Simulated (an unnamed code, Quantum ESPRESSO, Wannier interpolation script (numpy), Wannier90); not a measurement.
# Do two codes agree on the Hall response of 2H WTe2 monolayer?, part 2 of 2

Aim: run one cell of 2H WTe2 monolayer through two programs and see how far the Hall conductivities agree.

unnamed code, and Quantum ESPRESSO with Wannier90; PBE, plane waves, spinors with spin–orbit coupling; Wannier interpolation.

So far. Step 7 (Berry-phase sums): On the meshes from coarse to fine the spin Hall component z:xy at 100 K reads 0.041, 0.027 and 0.027 (hbar/e) e²/h. The value is small. Step 8 (SCF on spinors, Quantum ESPRESSO): The run, held to time reversal, converged; its Fermi energy lies at 3.15 eV on this program's zero.

## 9. States on the Wannier mesh

Level of this step: PBE plane-wave DFT on spinors with spin-orbit coupling, PseudoDojo norm-conserving fully relativistic potentials (Quantum ESPRESSO).

This interface needs every point of a uniform mesh, without symmetry, and many empty states for the outer window.

Contents of nscf.in:

```
&control
  calculation = 'nscf', prefix = 'w', outdir = './tmp', pseudo_dir = './pseudo', verbosity = 'low'
/
&system
  ibrav = 0, nat = 3, ntyp = 2
  ecutwfc = 68
  occupations = 'smearing', smearing = 'fd', degauss = 0.003675
  nbnd = 122
  noncolin = .true., lspinorb = .true.
  nosym = .true., noinv = .true.
/
&electrons
  conv_thr = 1e-09, mixing_beta = 0.4, mixing_mode = 'plain', electron_maxstep = 100, diago_full_acc = .true.
/
CELL_PARAMETERS angstrom
 3.55861881 0.00000000 0.00000000
 -1.77930940 3.08185429 0.00000000
 0.00000000 0.00000000 16.89000000
ATOMIC_SPECIES
 W 1.0 W.upf
 Te 1.0 Te.upf
ATOMIC_POSITIONS crystal
 W 0.00000000 -0.00000000 0.50000000
 Te 0.33333333 0.66666667 0.60737705
 Te 0.33333333 0.66666667 0.39262295
K_POINTS crystal
25
 0.0000000000 0.0000000000 0.0000000000 0.04000000
 0.0000000000 0.2000000000 0.0000000000 0.04000000
 0.0000000000 0.4000000000 0.0000000000 0.04000000
 ... (the rest of the uniform mesh)
```

Run with:

```sh
OMP_NUM_THREADS=1 mpirun -n 4 pw.x -nk 4 -in nscf.in > nscf.out
```

Output:

```text
[excerpt: banner, timings and solver notes left out]
[banner, memory and clock lines left out]
     bravais-lattice index     =            0
     lattice parameter (alat)  =       6.7248  a.u.
     unit-cell volume          =    1250.0282 (a.u.)^3
     number of atoms/cell      =            3
     number of atomic types    =            2
     number of electrons       =        46.00
     number of Kohn-Sham states=          122
     kinetic-energy cutoff     =      68.0000  Ry
     charge density cutoff     =     272.0000  Ry
[...]
16.0012  16.0281  16.3044  16.3137  16.6464  16.6535  16.7071  16.7133
    17.7934  17.8474  18.3879  18.4200  18.4895  18.4944  19.0478  19.0993
    19.1216  19.1342  19.4813  19.4982  19.8892  19.9236  20.1645  20.1770
    20.2468  20.2771  21.1878  21.2029  21.5479  21.5723  22.0342  22.0607
    22.0985  22.2118
     the Fermi energy is     3.0943 ev
     (compare with:     3.1466 eV, computed in scf)
     XML data file, pseudopotentials, collected wavefunctions
```

## 10. Overlaps, projections and spin matrices

Overlaps between neighbouring points give spreads and the position operator; the spin matrices serve the spin current.

Contents of pw2wan.in:

```
&inputpp
  outdir = './tmp', prefix = 'w', seedname = 'w'
  write_mmn = .true., write_amn = .true., write_spn = .true., spn_formatted = .true.
/
```

Run with:

```sh
OMP_NUM_THREADS=1 mpirun -n 4 pw2wannier90.x -in pw2wan.in > pw2wannier90.out
```

Output:

```text
[excerpt: banner, timings and solver notes left out]
[banner, memory and clock lines left out]
     Reading nscf_save data
     ./tmp/w.save/
     IMPORTANT: XC functional enforced from input :
     Exchange-correlation= PBE
                           (   1   4   3   4   0   0   0)
     Any further DFT definition will be discarded
     Please, verify this is what you really want
     Reading collected, re-writing distributed wavefunctions
      Spin CASE ( non-collinear )
  Wannier mode is: standalone
  -----------------
  *** Reading nnkp
  -----------------
[...]
0.000000    0.000000    2.373112  2  1  1    1.000000
[... cut ...]
  *** Compute  A projections
  Number of local k points =       25
  AMN calculated
  ---------------
  *** Compute  M
  ---------------
  Number of local k points =       25
  MMN calculated
  ------------------
  *** Compute  Spin
  ------------------
  Number of local k points =       25
  SPIN calculated
  *** Orbital terms are not computed
  *** SHC terms are not computed
  ----------------
  *** Write bands
  ----------------
  *** Plot info is not printed
  *** Parity info is not printed
  ------------
  *** Stop pp
  ------------
     Internal routines:
     Internal routines:
```

## 11. Wannier90

The subspace is chosen for smoothness across the zone with the frozen states kept; with no localisation steps the functions are the projections of the trial orbitals on that subspace.

Contents of w.win:

```
num_wann = 28
num_bands = 94
exclude_bands = 1-28
dis_win_max = 21.42
dis_froz_max = 6.27
dis_num_iter = 100
dis_conv_tol = 1e-7
dis_mix_ratio = 0.8
num_iter = 0
conv_tol = 1e-6
conv_window = 4
num_print_cycles = 50
guiding_centres = true
spinors = true
spn_formatted = true
write_u_matrices = true
begin projections
f=0.000000,-0.000000,0.500000:s;d
f=0.333333,0.666667,0.607377:s;p
f=0.333333,0.666667,0.392623:s;p
end projections
begin unit_cell_cart
ang
 3.55861881 0.00000000 0.00000000
 -1.77930940 3.08185429 0.00000000
 0.00000000 0.00000000 16.89000000
end unit_cell_cart
begin atoms_frac
W 0.00000000 -0.00000000 0.50000000
Te 0.33333333 0.66666667 0.60737705
Te 0.33333333 0.66666667 0.39262295
end atoms_frac
mp_grid = 5 5 1
begin kpoints
 0.0000000000 0.0000000000 0.0000000000
 0.0000000000 0.2000000000 0.0000000000
 0.0000000000 0.4000000000 0.0000000000
 ... (the rest of the uniform mesh)
end kpoints
```

Run with:

```sh
OMP_NUM_THREADS=1 mpirun -n 4 wannier90.x w > wannier90.out
```

Output:

```text
[excerpt: banners, tables of k-points and intermediate centres left out]
                                    SYSTEM
                                    ------
                              Lattice Vectors (Ang)
                    a_1     3.558619   0.000000   0.000000
                    a_2    -1.779309   3.081854   0.000000
                    a_3     0.000000   0.000000  16.890000
                   Unit Cell Volume:     185.23507  (Ang^3)
                        Reciprocal-Space Vectors (Ang^-1)
                    b_1     1.765625   1.019384  -0.000000
[...]
 All done: wannier90 exiting
```

Numbers from this step:

```yaml
gauge_invariant_spread: 46.65 Å²
diagonal_spread: 0.6326 Å²
off_diagonal_spread: 17.36 Å²
total_spread: 64.64 Å²
```

Interpolated by postw90 (geninterp) along a path through the zone, the model misses the run's bands near the Fermi energy by 48 meV r.m.s. (182 meV at most).

## 12. Sums over the zone

The same sums are made on Wannier90's model.

A script takes Wannier90's subspace and gauge as they are, with no iterations of its own, and reads the exact spin matrices. Pairs of states closer than 0.02 eV are damped in the spin and orbital sums (the key broadening serves the optics alone). Meshes are rounded to multiples of the Wannier mesh, and the results are averaged over the point group, which imposes its zeros and equalities. The cell holds 16.9 Å along the normal, vacuum included. Logs give S/cm of that cell; tables and results give the sheet's conductance, and components with a current or field along the normal have no meaning.

Contents of berry.in:

```
seed = w
model = wannier90
reduce_mesh = true
fermi_energy = 3.15910
temperature = 100
threads = 4
meshes = 55 55 1  115 115 1  170 170 1
outer_window = -10.68 21.42
frozen_window = -10.68 6.27
broadening = 0.2
plane = -0.5 -0.5 -0.0  1 0 0  0 1 0
plane_points = 61
```

Run with:

```sh
python berry.py berry.in
```

Output:

```text
Wannier interpolation of Berry-phase quantities

 bands 94, functions 28, k-points 25 (5 5 1), neighbours 8
 states in the outer window: 80 to 92; frozen: 24 to 26
 subspace: Omega_I = 46.6461 A^2 [...]; least singular value of the projections 2.42e-01; [...]; share on the trial orbitals 0.9150
 total spread 64.6397 A^2
   n      centre (A)                     spread (A^2)
   1    0.0000    0.0000    8.4450     3.8821
   2    0.0000    0.0000    8.4450     3.8821
   3    0.0000    0.0000    8.4450     1.8509
   4    0.0000    0.0000    8.4450     1.8509
   5    0.0000   -0.0017    8.4450     1.9267
   6    0.0000   -0.0017    8.4450     1.9267
[...]
sums are averaged over 24 operations of the point group (12 with time reversal)
 model ready after 1 s

 anomalous Hall conductivity at the Fermi level (S/cm)
   mesh            T = 0: yz          zx          xy    |  T: yz          zx          xy       seconds   points summed
   55   55    1          0.0         0.0         0.0  |         0.0         0.0         0.0       1.0      3025
  115  115    1          0.0         0.0         0.0  |         0.0         0.0         0.0       0.5      1400
  170  170    1          0.0         0.0         0.0  |         0.0         0.0         0.0       1.0      2850
 mesh 55 55 1: spin Hall z:xy x:yz y:zx       9.1       4.0       2.7; orbital     385.1     156.6     482.4; Nernst   0.000   0.000   0.000
 mesh 115 115 1: spin Hall z:xy x:yz y:zx       9.1       4.0       2.7; orbital     385.1     156.6     482.4; Nernst   0.000   0.000   0.000
 mesh 170 170 1: spin Hall z:xy x:yz y:zx       9.1       4.0       2.7; orbital     385.1     156.6     482.4; Nernst   0.000   0.000   0.000
 largest part removed by the averaging on the shifted mesh 55 55 1 (noise of model and mesh): ahc 0, shc 0, ohc 0

 at the Fermi level, T = 100 K: states below 18.000, density of states 0.000 /eV a cell
[...]
plasma energies xx yy zz (eV):    0.000    0.000    0.000
[...]
spin Hall conductivity ((hbar/e) S/cm); rows current, columns field
   x         0.0        0.0        0.0
             0.0        0.0        4.0
             0.0       -2.7        0.0
   y         0.0        0.0       -4.0
             0.0        0.0        0.0
             2.7        0.0        0.0
   z         0.0        9.1        0.0
            -9.1        0.0        0.0
             0.0        0.0        0.0
 orbital (atom-centred) Hall conductivity ((hbar/e) S/cm); rows current, columns field
   x         0.0        0.0        0.0
             0.0        0.0      156.6
             0.0     -482.4        0.0
   y         0.0        0.0     -156.6
             0.0        0.0        0.0
           482.4        0.0        0.0
   z         0.0      385.1        0.0
          -385.1        0.0        0.0
             0.0        0.0        0.0
[...]
curvature map on 61 x 61 points: largest |Omega| x y z (A^2)        0.0        0.0       91.1

 done after 5 s
```

Elapsed: 5 s, on 4 threads; peak memory 0.19 GiB; 12 s of CPU time.

The model follows the run's bands within 2.12 eV of the Fermi energy to 48 meV r.m.s. and 182 meV at worst, inside the 50 and 400 meV that were set as limits.

On the meshes from coarse to fine the spin Hall component z:xy at 100 K reads 0.040, 0.040 and 0.040 (hbar/e) e²/h. The value is small.

## 13. Side by side

Potentials: PAW in the unnamed code, norm-conserving in Quantum ESPRESSO. Cutoffs 420 and 925.2 eV, self-consistent meshes 7×7×1 and 7×7×1, smearing 0.05 and 0.05 eV.

```
                                              quantity  unnamed  Quantum ESPRESSO
                spin Hall conductivity ((hbar/e) e²/h)    0.027              0.04
miss along the path near the Fermi energy, r.m.s. (eV)  0.02674            0.0483
```

The runs together. Table of spin Hall conductivity by shift of the Fermi energy, zero at the neutral filling; values in (hbar/e) e²/h:

```
shift of the Fermi energy (eV)  unnamed  Quantum ESPRESSO
                         -1.50   -1.25             -1.47
                         -1.40  -0.609            -0.662
                         -1.35  -0.514            -0.558
                         -1.25  -0.361             -0.29
                         -1.20  -0.281            -0.282
                         -1.10  -0.298            -0.297
                         -1.00  -0.323            -0.296
                         -0.95  -0.317            -0.269
                         -0.85  -0.293            -0.244
                         -0.75  -0.244            -0.266
                         -0.70  -0.215            -0.253
                         -0.60  -0.153            -0.227
                         -0.55  -0.123            -0.213
                         -0.45  -0.051            -0.179
                         -0.35   0.025            -0.131
                         -0.30   0.027            -0.098
                         -0.20   0.027             0.001
                         -0.10   0.027              0.04
                         -0.05   0.027              0.04
                          0.00   0.027              0.04
                          0.05   0.027              0.04
                          0.10   0.027              0.04
                          0.20   0.027              0.04
                          0.30   0.027              0.04
                          0.35   0.028             0.044
                          0.45   0.051             0.037
                          0.55   0.004            -0.027
                          0.60  -0.027             -0.06
                          0.70  -0.059            -0.083
                          0.75  -0.044            -0.067
                          0.85   0.058             0.031
                          0.95   0.453             0.394
                          1.00   0.928             0.875
                          1.10    2.06              2.19
                          1.20    2.61              2.20
                          1.25    1.42              1.20
                          1.35   0.502             0.687
                          1.40   0.682             0.808
                          1.50   0.619              0.81
```

## 14. Outcome

- spin Hall conductivity, the unnamed code: 0.027 (hbar/e) e²/h
- spin Hall conductivity, Quantum ESPRESSO: 0.04 (hbar/e) e²/h
- direct gap between filled and empty bands: open
- Z₂ index of the sheet: 0

In words: At the Fermi energy the spin Hall values are small in both programs, 0.027 and 0.04. The Z₂ index is 0: no edge states are protected by time reversal. Both models are summed by one script on like meshes, so this tests the states and the Wannier functions, not the sum. The spin operators differ too: projected for the unnamed code, exact for Quantum ESPRESSO. The orbital Hall values in the logs, 1.57 and 1.68, use the same shells but different trial orbitals. Only the intrinsic part is computed; wherever there are carriers, scattering adds side-jump and skew parts of either sign.

[Logs and program files are shortened in this print: banners, set-up blocks, solver, clock and traceback lines can be left out without a mark of their own.]

[Logs are printed without paths, hosts, clocks, repeated set-up lines and the standing remarks that a program may print on its own settings, such as how far it seeks lower states.]

[Hosts, paths, dates, database ids (printed as entryN), source tags and the programs' standing remarks are cut or masked in the printed files.]

[Where a cell is said to come from a database of computed structures, the database is the Materials Project.]

[Lattice constants of own cells that a recipe calls measured were typed without a cited source.]

[This study's Quantum ESPRESSO runs used version 7.5.]
